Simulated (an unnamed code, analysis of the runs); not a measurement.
# From contact to tunnelling in a linear Cs chain

How fast does the current decay across a gap in a linear Cs chain?

Main program and level: unnamed code; DFT PBE, plane waves, PAW; relaxation of a chain's period, in the first sound run; inputs show where later runs differ.

This is a report of a sequence of runs, with most program output left out.

**1. The structure**

The cell holds 1 atom: 1 Cs. Cell: a = 12.000 Å, b = 12.000 Å, c = 4.538 Å, α = 90.0°, β = 90.0°, γ = 90.0°. Vacuum lies along a and b. The structure's axis is c.

**2. Relaxation of atoms and period**

Band widths follow the bond lengths, so the chain is relaxed first. The atoms and the third cell vector are free; the box across stays fixed as vacuum. Moments are seeded so that a magnetic state can form if it lies lower. A Fermi-Dirac smearing is set since the result may be a metal. The pressure printed is a third of the stress's trace over the whole box, vacuum included; only the stress along the axis is relaxed.

The input, input.yaml:

```yaml
crystal:
  lattice:
    - [12.0, 0.0, 0.0]
    - [0.0, 12.0, 0.0]
    - [0.0, 0.0, 4.5384]
  atoms:
    - { symbol: Cs, position: [0.5, 0.5, 0.0], spin: 0.5 }
magnetization:
  spin_polarized: true
kpoints:
  mp_grid: { grid: [1, 1, 18] }
scf:
  occupations: { method: fermi_dirac, width: 0.05 }
hamiltonian:
  xc: pbe
relax:
  cell: { fix: [a, b, alpha, beta, gamma] }
  max_steps: 60
```

Run with:

```bash
$ dft run input.yaml --threads 8 --pin off --max-ram 16384MiB --backend cpu --events-out ev --progress --plain --runs-dir out
```

Wall time 8.5 s (8 threads of Arm Neoverse V2, shared host); peak memory 1 GiB; 57 s of CPU time.

Step by step:

```tsv
step	energy less that of the first step (eV)	largest force component (eV/Å)	pressure (GPa)	volume (Å³)
1	0.0000	0.0000	0.04	653.53
2	-0.0028	0.0000	0.04	656.39
3	-0.0231	0.0000	0.01	688.25
4	-0.0276	0.0000	-0.01	708.88
5	-0.0279	0.0000	-0.01	714.94
6*	-0.0280	0.0000	-0.01	714.94
```

Relaxation steps marked * repeat the geometry before them on a plane-wave basis chosen anew for their cell, so energy and pressure can jump there.

```tsv
cell as run	before	after	change
c (Å)	4.538	4.965	+9.4 %
```

The relaxed structure:

```xyz
1
Lattice="12.0000 0.0000 0.0000 0.0000 12.0000 0.0000 0.0000 0.0000 4.9649" Properties=species:S:1:pos:R:3
Cs    6.0000    6.0000    0.0000
```

This step gave:

```yaml
energy_at_zero_smearing: -5670.3964 eV
cell_length_along_the_wire: 4.965 Å
```

The cell's length comes to 4.965 Å with no moment.

**3. Bands of the perfect wire**

This step: DFT PBE, plane waves, PAW; channels and complex bands of a perfect chain (unnamed code).

At the relaxed period the Bloch states of the perfect chain are found at each energy: those that move forward count the open channels, and those that decay describe how a disturbance dies away inside the wire itself. An energy step of 0.035 eV is under the 0.039 eV that the program asks for its thermal average at 300 K.

The input, input.yaml:

```yaml
crystal:
  lattice:
    - [12.0, 0.0, 0.0]
    - [0.0, 12.0, 0.0]
    - [0.0, 0.0, 4.9648526086]
  atoms:
    - { symbol: Cs, position: [0.5, 0.5, 0.0] }
kpoints:
  mp_grid: { grid: [1, 1, 17] }
scf:
  occupations: { method: fermi_dirac, width: 0.05 }
hamiltonian:
  xc: pbe
output:
  transmission:
    e_range: [-2, 2]
    de: 0.035
    kmesh: [1, 1]
    reduced_basis: true
    leads: [[0, 0]]
```

The job ended after 29 s (8 threads; peak memory 1.6 GiB).

This step gave:

| Item | Value |
| --- | --- |
| energy at zero smearing | -5670.3956 eV |
| channels at the energy nearest the Fermi level, one spin | 1 |
| conductance of the lead as this run defines it | 1.0000 G₀ |
| band gap | 0 eV |

Open channels of the lead, one spin against energy, zero at the Fermi level:

energy (eV), open channels of the lead, one spin and a bar:
```
   -0.600       0.00 
   -0.390       1.00 ########
   -0.215       1.00 ########
   -0.005       1.00 ########
    0.205       1.00 ########
    0.415       1.00 ########
    0.590       1.00 ########
    0.800       1.00 ########
    1.010       1.00 ########
    1.185       1.00 ########
    1.395       2.00 ###############
    1.605       3.00 ######################
    1.815       4.00 ##############################
```

The slowest values at each energy, most degenerate partners merged, listed up to 1.5 1/Å. The Im kz of the slowest decaying states by energy, zero at the Fermi level:

```tsv
energy (eV)	decay 1 (Å⁻¹)	decay 2 (Å⁻¹)	decay 3 (Å⁻¹)	decay 4 (Å⁻¹)
-2.000	0.437	0.811	0.833	0.976
-1.790	0.409	0.791	0.802	0.947
-1.615	0.383	0.774	0.775	0.921
-1.405	0.348	0.741	0.753	0.890
-1.195	0.306	0.707	0.730	0.858
-0.985	0.255	0.672	0.707	0.825
-0.810	0.199	0.641	0.686	0.796
-0.600	0.0833	0.604	0.660	0.759
-0.390	0.565	0.632	0.721	0.748
-0.215	0.531	0.607	0.687	0.714
-0.005	0.489	0.574	0.644	0.669
0.205	0.445	0.539	0.598	0.620
0.415	0.397	0.499	0.548	0.566
0.590	0.353	0.461	0.502	0.513
0.800	0.293	0.406	0.437	0.439
1.010	0.218	0.329	0.330	0.366
1.185	0.119	0.125	0.211	0.290
1.395	0.151	0.218	0.309	0.482
1.605	0.173	0.276	0.421	0.629
1.815	0.284	0.349	0.583	0.602
```

By hand: the program gives 5.3806 × 10^13 S/m² over the cell's cross-section of 144.00 Å² = 1.440 × 10^-18 m², so one cell conducts 7.748 × 10^-5 S. Divided by G0 = 2e²/h = 7.748 × 10^-5 S this is 1.00 G0, a resistance of 12.9 kΩ.

At the computed energy nearest the Fermi level there are 1 channel a spin, and the thermal average gives 1.000 G₀.

**4. Transmission between the leads, stretch of the bond -0.2 Å, k-mesh 1×1×3**

This step: DFT PBE, plane waves, PAW; transmission of a junction in a chain (unnamed code).

System of this step: linear Cs chain. The cell holds 12 atoms: 12 Cs. Its edges and angles: a = 12.000 Å, b = 12.000 Å, c = 59.378 Å, α = 90.0°, β = 90.0°, γ = 90.0°. Vacuum lies along a and b. The structure's axis is c.

The cell is now read as a scatterer between two semi-infinite leads, named by two sites one period apart. The scattering states in its self-consistent potential are matched to the leads' states at each energy. One point across is taken, as for a wire in vacuum.

The input, input.yaml:

```yaml
crystal:
  lattice:
    - [12.0, 0.0, 0.0]
    - [0.0, 12.0, 0.0]
    - [0.0, 0.0, 59.3782313029]
  atoms:
    - { symbol: Cs, position: [0.5, 0.5, 0.0] }
    - { symbol: Cs, position: [0.5, 0.5, 0.08361402] }
    - { symbol: Cs, position: [0.5, 0.5, 0.16722804] }
    - { symbol: Cs, position: [0.5, 0.5, 0.250842059] }
    - { symbol: Cs, position: [0.5, 0.5, 0.334456079] }
    - { symbol: Cs, position: [0.5, 0.5, 0.418070099] }
    - { symbol: Cs, position: [0.5, 0.5, 0.498315881] }
    - { symbol: Cs, position: [0.5, 0.5, 0.581929901] }
    - { symbol: Cs, position: [0.5, 0.5, 0.665543921] }
    - { symbol: Cs, position: [0.5, 0.5, 0.749157941] }
    - { symbol: Cs, position: [0.5, 0.5, 0.83277196] }
    - { symbol: Cs, position: [0.5, 0.5, 0.91638598] }
kpoints:
  mp_grid: { grid: [1, 1, 3] }
scf:
  occupations: { method: fermi_dirac, width: 0.05 }
hamiltonian:
  xc: pbe
output:
  transmission:
    e_range: [-2, 2]
    de: 0.035
    kmesh: [1, 1]
    reduced_basis: true
    leads: [[11, 0]]
  dos: { projected: true, e_range: [-4, 3] }
  write_potential: true
  write_density: true
  volumetric_format: npy
```

Wall time 5.4 min (8 threads); peak memory 8.2 GiB.

Numbers from this step:

* energy at zero smearing: -68044.7423 eV
* transmission at the energy nearest the Fermi level, one spin: 0.9982
* step of the lead's Hamiltonian: 0.2 meV
* conductance of the junction: 0.9982 G₀

The transmission, one spin by energy, zero at the Fermi level:

```tsv
energy (eV)	transmission, one spin
-2.00	0
-1.90	0
-1.79	0
-1.69	0
-1.58	0
-1.48	0
-1.37	0
-1.23	0
-1.12	0
-1.02	0
-0.92	0
-0.81	0
-0.70	0
-0.60	0
-0.49	0.967
-0.39	0.989
-0.28	0.994
-0.18	0.997
-0.07	0.998
-0.01	0.998
0.07	0.998
0.17	0.998
0.28	0.999
0.38	0.999
0.48	0.999
0.59	0.999
0.69	1.000
0.80	1.000
0.87	1.000
0.91	1.000
1.01	1.000
1.11	0.999
1.22	0.0725
1.25	2.31
1.36	1.94
1.47	2.46
1.57	2.96
1.68	2.97
1.78	3.91
1.81	3.92
1.89	3.87
1.99	1.97
```

The open channels of the lead, one spin by energy, zero at the Fermi level:

```tsv
energy (eV)	open channels of the lead, one spin
-2.00	0
-1.90	0
-1.79	0
-1.69	0
-1.58	0
-1.48	0
-1.37	0
-1.23	0
-1.12	0
-1.02	0
-0.92	0
-0.81	0
-0.70	0
-0.60	0
-0.49	1
-0.39	1
-0.28	1
-0.18	1
-0.07	1
-0.01	1
0.07	1
0.17	1
0.28	1
0.38	1
0.48	1
0.59	1
0.69	1
0.80	1
0.91	1
1.01	1
1.11	1
1.22	2
1.36	2
1.47	3
1.57	3
1.68	3
1.78	4
1.89	4
1.99	2
```

Projected DOS an atom over height of the atomic layer and energy from the Fermi level. Layers: Cs Cs Cs Cs Cs Cs Cs Cs Cs Cs Cs Cs (hydrogen named only where alone); broadened by a Gaussian of 0.15 eV, since few k-points sample the long cell.

Ten even steps from '_' (0.00 states/eV) to '@' (1.57 states/eV), each cell a mean:
```
______............______
::::::::::----::::::::::
------------------------
========================
========================
++++++++++++++++++++++++
**##****##****##****##**
@@@@@@@@@@@@@@@@@@@@@@@@
**********####**********
__________....__________
________________________
________________________
________________________
________________________
________________________
________________________
________________________
________________________
________________________
________________________
________________________
________________________
```
Columns: height of the atomic layer (Å) from 4.9e-9 to 54.4; rows upwards: energy from the Fermi level (eV) from -3.98 to 1.47.

By hand: the program gives 5.3708 × 10^13 S/m² over the cell's cross-section of 144.00 Å² = 1.440 × 10^-18 m², so one cell conducts 7.734 × 10^-5 S. Divided by G0 = 2e²/h = 7.748 × 10^-5 S this is 0.998 G0, a resistance of 12.9 kΩ.

The conductance is 0.998 G₀, with 1 channel a spin open in the lead. The lead's Hamiltonian steps by 0.2 meV, which the program lets pass, though it counts in the error estimate.

**5. The open system, stretch of the bond 0.3 Å, k-mesh 1×1×3**

The bond is now opened by 0.3 Å, the other bonds kept.

The cell differs from the one that the last finished run ended in (c 59.378 → 59.878 Å).

input.yaml, the sections that differ from step 4:

```yaml
crystal:
  lattice:
    - [12.0, 0.0, 0.0]
    - [0.0, 12.0, 0.0]
    - [0.0, 0.0, 59.8782313029]
  atoms:
    - { symbol: Cs, position: [0.5, 0.5, 0.0] }
    - { symbol: Cs, position: [0.5, 0.5, 0.082915819] }
    - { symbol: Cs, position: [0.5, 0.5, 0.165831639] }
    - { symbol: Cs, position: [0.5, 0.5, 0.248747458] }
    - { symbol: Cs, position: [0.5, 0.5, 0.331663277] }
    - { symbol: Cs, position: [0.5, 0.5, 0.414579097] }
    - { symbol: Cs, position: [0.5, 0.5, 0.502505084] }
    - { symbol: Cs, position: [0.5, 0.5, 0.585420903] }
    - { symbol: Cs, position: [0.5, 0.5, 0.668336723] }
    - { symbol: Cs, position: [0.5, 0.5, 0.751252542] }
    - { symbol: Cs, position: [0.5, 0.5, 0.834168361] }
    - { symbol: Cs, position: [0.5, 0.5, 0.917084181] }
# kpoints, scf, hamiltonian, output: as in step 4
```

Run time: 4.8 min. Hardware: 8 threads; peak memory 8.3 GiB.

This step gave:

```
energy at zero smearing                                      : -68044.7391 eV
transmission at the energy nearest the Fermi level, one spin : 0.9947
conductance of the junction                                  : 0.9946 G₀
```

Table of transmission, one spin by energy, zero at the Fermi level:

```tsv
energy (eV)	transmission, one spin
-2.00	0
-1.90	0
-1.79	0
-1.69	0
-1.58	0
-1.48	0
-1.37	0
-1.23	0
-1.12	0
-1.02	0
-0.92	0
-0.81	0
-0.70	0
-0.60	0
-0.49	0.913
-0.39	0.970
-0.28	0.984
-0.18	0.991
-0.07	0.994
-0.01	0.995
0.07	0.995
0.17	0.995
0.28	0.996
0.38	0.997
0.48	0.998
0.59	0.998
0.69	0.999
0.80	0.999
0.91	0.999
1.01	0.999
1.11	0.997
1.22	1.54
1.25	2.02
1.36	1.89
1.47	2.26
1.57	2.92
1.68	2.94
1.78	3.83
1.81	3.84
1.89	3.75
1.99	1.94
```

Projected DOS an atom over height of the atomic layer and energy from the Fermi level. Layers: Cs Cs Cs Cs Cs Cs Cs Cs Cs Cs Cs Cs (hydrogen named only where alone); broadened by a Gaussian of 0.15 eV, since few k-points sample the long cell.

Ten even steps from '0' (0.00 states/eV) to '9' (1.61 states/eV), each cell a mean:
```
000000000000
222222222222
333333333333
433444433444
444444444444
555555555555
666677666666
999999999999
666655666666
000000000000
000000000000
000000000000
000000000000
000000000000
000000000000
000000000000
000000000000
000000000000
000000000000
000000000000
000000000000
000000000000
```
Columns: height of the atomic layer (Å) from 4.96 to 59.9; rows upwards: energy from the Fermi level (eV) from -3.98 to 1.47.

The conductance is 0.995 G₀, with 1 channel a spin open in the lead. The conductance is 1.00 times that of the last run that gave one. The lead's Hamiltonian steps by 0.2 meV, which the program lets pass, though it counts in the error estimate.

**6. Conductance and thermopower from T(E)**

This step: Landauer integrals over the computed T(E), interpolated linearly between its energies (analysis of the runs above).

Conductance and thermopower are moments of T(E) over the thermal window; sliding the window along E stands for a gate that leaves T(E) rigid.

Numbers from this step:

- conductance at 300 K, interpolated from T(E): 0.9945 G₀
- thermopower at 300 K: -0.05414 μV/K
- Lorenz number over L0: 0.9990

T(E) held rigid; rough near sharp steps of T(E). The conductance at 300 K by shift of the leads' level:

```tsv
shift of the leads' level (eV)	conductance at 300 K (G₀)
-0.650	0.0297
-0.600	0.158
-0.550	0.486
-0.450	0.922
-0.400	0.960
-0.350	0.974
-0.300	0.982
-0.200	0.989
-0.150	0.991
-0.100	0.993
-0.050	0.994
0.050	0.995
0.100	0.995
0.150	0.995
0.200	0.995
0.300	0.996
0.350	0.996
0.400	0.997
0.450	0.997
0.550	0.998
0.600	0.998
0.650	0.998
0.700	0.999
0.800	0.999
0.850	0.999
0.900	0.999
0.950	0.999
1.050	1.000
1.100	1.01
1.150	1.07
1.200	1.28
1.300	1.31
1.350	1.54
1.400	1.90
1.450	2.22
1.550	2.85
1.600	2.94
1.650	3.06
```

T(E) held rigid; rough near sharp steps of T(E). Thermopower at 300 K against shift of the leads' level:

shift of the leads' level (eV), thermopower at 300 K (μV/K) and a bar from the least value:
```
   -0.650       -352 
   -0.550       -102 #####################
   -0.450        -12 #############################
   -0.300         -1 ##############################
   -0.200          0 ##############################
   -0.100          0 ##############################
    0.000          0 ##############################
    0.100          0 ##############################
    0.250          0 ##############################
    0.350          0 ##############################
    0.450          0 ##############################
    0.550          0 ##############################
    0.650          0 ##############################
    0.750          0 ##############################
    0.900          0 ##############################
    1.000          0 ##############################
    1.100         -5 ##############################
    1.200        -25 ############################
    1.300         -3 ##############################
    1.450        -24 ############################
    1.550         -8 #############################
    1.650        -10 #############################
```

The two levels move by half the bias each and T(E) is held rigid. Current from the zero-bias T(E) against bias:

```tsv
bias (V)	current from the zero-bias T(E) (μA)
0.000	0
0.100	7.71
0.200	15.4
0.300	23.1
0.400	30.8
0.500	38.5
0.600	46.1
0.700	53.8
0.800	61.4
0.900	68.9
1.000	76.2
1.100	82.6
1.200	87.6
1.300	91.8
1.400	95.7
1.500	99.6
1.600	103
1.700	107
1.800	111
1.900	115
2.000	119
```

By hand, Mott's formula: S = −(π²k²T/3e) d ln T/dE, and π²k²T/3e = 7.33 μV/K × eV at 300 K. The computed T is 0.994 at -0.075 eV and 0.995 at +0.065 eV, so d ln T/dE ≈ 0.00699 per eV and S ≈ -0.0512 μV/K, against -0.0541 from the integrals.

The thermopower is -0.0541 μV/K. The Lorenz ratio is 1.00, where the Wiedemann-Franz law gives 1. Moving the level by up to 0.1 eV either way gives -0.19 to -0.011 μV/K.

**7. Transmission between the leads, stretch of the bond 0.7 Å, k-mesh 1×1×2**

This step: DFT PBE, plane waves, PAW; transmission of a junction in a chain (unnamed code).

The bond is now opened by 0.7 Å, the other bonds kept.

The cell differs from the one that the last finished run ended in (c 59.878 → 60.278 Å).

input.yaml, the sections that differ from step 5:

```yaml
crystal:
  lattice:
    - [12.0, 0.0, 0.0]
    - [0.0, 12.0, 0.0]
    - [0.0, 0.0, 60.2782313029]
  atoms:
    - { symbol: Cs, position: [0.5, 0.5, 0.0] }
    - { symbol: Cs, position: [0.5, 0.5, 0.082365599] }
    - { symbol: Cs, position: [0.5, 0.5, 0.164731197] }
    - { symbol: Cs, position: [0.5, 0.5, 0.247096796] }
    - { symbol: Cs, position: [0.5, 0.5, 0.329462395] }
    - { symbol: Cs, position: [0.5, 0.5, 0.411827993] }
    - { symbol: Cs, position: [0.5, 0.5, 0.505806408] }
    - { symbol: Cs, position: [0.5, 0.5, 0.588172007] }
    - { symbol: Cs, position: [0.5, 0.5, 0.670537605] }
    - { symbol: Cs, position: [0.5, 0.5, 0.752903204] }
    - { symbol: Cs, position: [0.5, 0.5, 0.835268803] }
    - { symbol: Cs, position: [0.5, 0.5, 0.917634401] }
kpoints:
  mp_grid: { grid: [1, 1, 2] }
# scf, hamiltonian, output: as in step 5
```

It took 5 min on 8 threads; peak memory 8.3 GiB.

The transmission, one spin by energy, zero at the Fermi level:

```tsv
energy (eV)	transmission, one spin
-2.00	0
-1.90	0
-1.79	0
-1.69	0
-1.58	0
-1.48	0
-1.37	0
-1.23	0
-1.12	0
-1.02	0
-0.92	0
-0.81	0
-0.70	0
-0.60	0
-0.49	0.625
-0.39	0.836
-0.28	0.908
-0.18	0.943
-0.07	0.962
-0.01	0.966
0.07	0.967
0.17	0.967
0.28	0.971
0.38	0.978
0.48	0.984
0.59	0.987
0.69	0.990
0.80	0.992
0.91	0.993
1.01	0.992
1.11	0.981
1.22	0.996
1.25	1.31
1.36	1.53
1.47	1.86
1.57	2.66
1.68	2.71
1.78	3.31
1.89	3.02
1.99	1.68
```

The conductance is 0.966 G₀, with 1 channel a spin open in the lead. The conductance is 0.97 times that of the last run that gave one. The lead's Hamiltonian steps by 0.5 meV, which the program lets pass, though it counts in the error estimate.

**8. Transmission between the leads, stretch of the bond 1.2 Å, k-mesh 1×1×2**

The bond is now opened by 1.2 Å, the other bonds kept.

The cell differs from the one that the last finished run ended in (c 60.278 → 60.778 Å).

input.yaml, the sections that differ from step 7:

```yaml
crystal:
  lattice:
    - [12.0, 0.0, 0.0]
    - [0.0, 12.0, 0.0]
    - [0.0, 0.0, 60.7782313029]
  atoms:
    - { symbol: Cs, position: [0.5, 0.5, 0.0] }
    - { symbol: Cs, position: [0.5, 0.5, 0.081688007] }
    - { symbol: Cs, position: [0.5, 0.5, 0.163376015] }
    - { symbol: Cs, position: [0.5, 0.5, 0.245064022] }
    - { symbol: Cs, position: [0.5, 0.5, 0.32675203] }
    - { symbol: Cs, position: [0.5, 0.5, 0.408440037] }
    - { symbol: Cs, position: [0.5, 0.5, 0.509871956] }
    - { symbol: Cs, position: [0.5, 0.5, 0.591559963] }
    - { symbol: Cs, position: [0.5, 0.5, 0.67324797] }
    - { symbol: Cs, position: [0.5, 0.5, 0.754935978] }
    - { symbol: Cs, position: [0.5, 0.5, 0.836623985] }
    - { symbol: Cs, position: [0.5, 0.5, 0.918311993] }
# kpoints, scf, hamiltonian, output: as in step 7
```

The job ended after 5.5 min (8 threads; peak memory 8.5 GiB; 14 min of CPU time).

The conductance is 0.887 G₀, with 1 channel a spin open in the lead. The conductance is 0.92 times that of the last run that gave one. The lead's Hamiltonian steps by 0.9 meV, which the program lets pass, though it counts in the error estimate.

**9. Transmission between the leads, stretch of the bond 1.8 Å, k-mesh 1×1×2**

The bond is now opened by 1.8 Å, the other bonds kept.

The cell differs from the one that the last finished run ended in (c 60.778 → 61.378 Å).

The input, input.yaml:

```yaml
crystal:
  lattice:
    - [12.0, 0.0, 0.0]
    - [0.0, 12.0, 0.0]
    - [0.0, 0.0, 61.3782313029]
  atoms:
    - { symbol: Cs, position: [0.5, 0.5, 0.0] }
    - { symbol: Cs, position: [0.5, 0.5, 0.08088947] }
    - { symbol: Cs, position: [0.5, 0.5, 0.16177894] }
    - { symbol: Cs, position: [0.5, 0.5, 0.24266841] }
    - { symbol: Cs, position: [0.5, 0.5, 0.323557881] }
    - { symbol: Cs, position: [0.5, 0.5, 0.404447351] }
    - { symbol: Cs, position: [0.5, 0.5, 0.514663179] }
    - { symbol: Cs, position: [0.5, 0.5, 0.595552649] }
    - { symbol: Cs, position: [0.5, 0.5, 0.676442119] }
    - { symbol: Cs, position: [0.5, 0.5, 0.75733159] }
    - { symbol: Cs, position: [0.5, 0.5, 0.83822106] }
    - { symbol: Cs, position: [0.5, 0.5, 0.91911053] }
kpoints:
  mp_grid: { grid: [1, 1, 2] }
scf:
  occupations: { method: fermi_dirac, width: 0.05 }
hamiltonian:
  xc: pbe
output:
  transmission:
    e_range: [-2, 2]
    de: 0.035
    kmesh: [1, 1]
    reduced_basis: true
    leads: [[11, 0]]
  dos: { projected: true, e_range: [-4, 3] }
  write_potential: true
  write_density: true
  volumetric_format: npy
  elf: true
```

Elapsed: 5.6 min, on 8 threads; peak memory 8.6 GiB.

The conductance is 0.731 G₀, with 1 channel a spin open in the lead. The conductance is 0.82 times that of the last run that gave one. The lead's Hamiltonian steps by 1.4 meV, which the program lets pass, though it counts in the error estimate.

(Part 1 of 2 ends here.)

[Logs are printed without paths, hosts, clocks, repeated set-up lines and the standing remarks that a program may print on its own settings, such as how far it seeks lower states.]

[Hosts, paths, dates, database ids (printed as entryN), source tags and the programs' standing remarks are cut or masked in the printed files.]
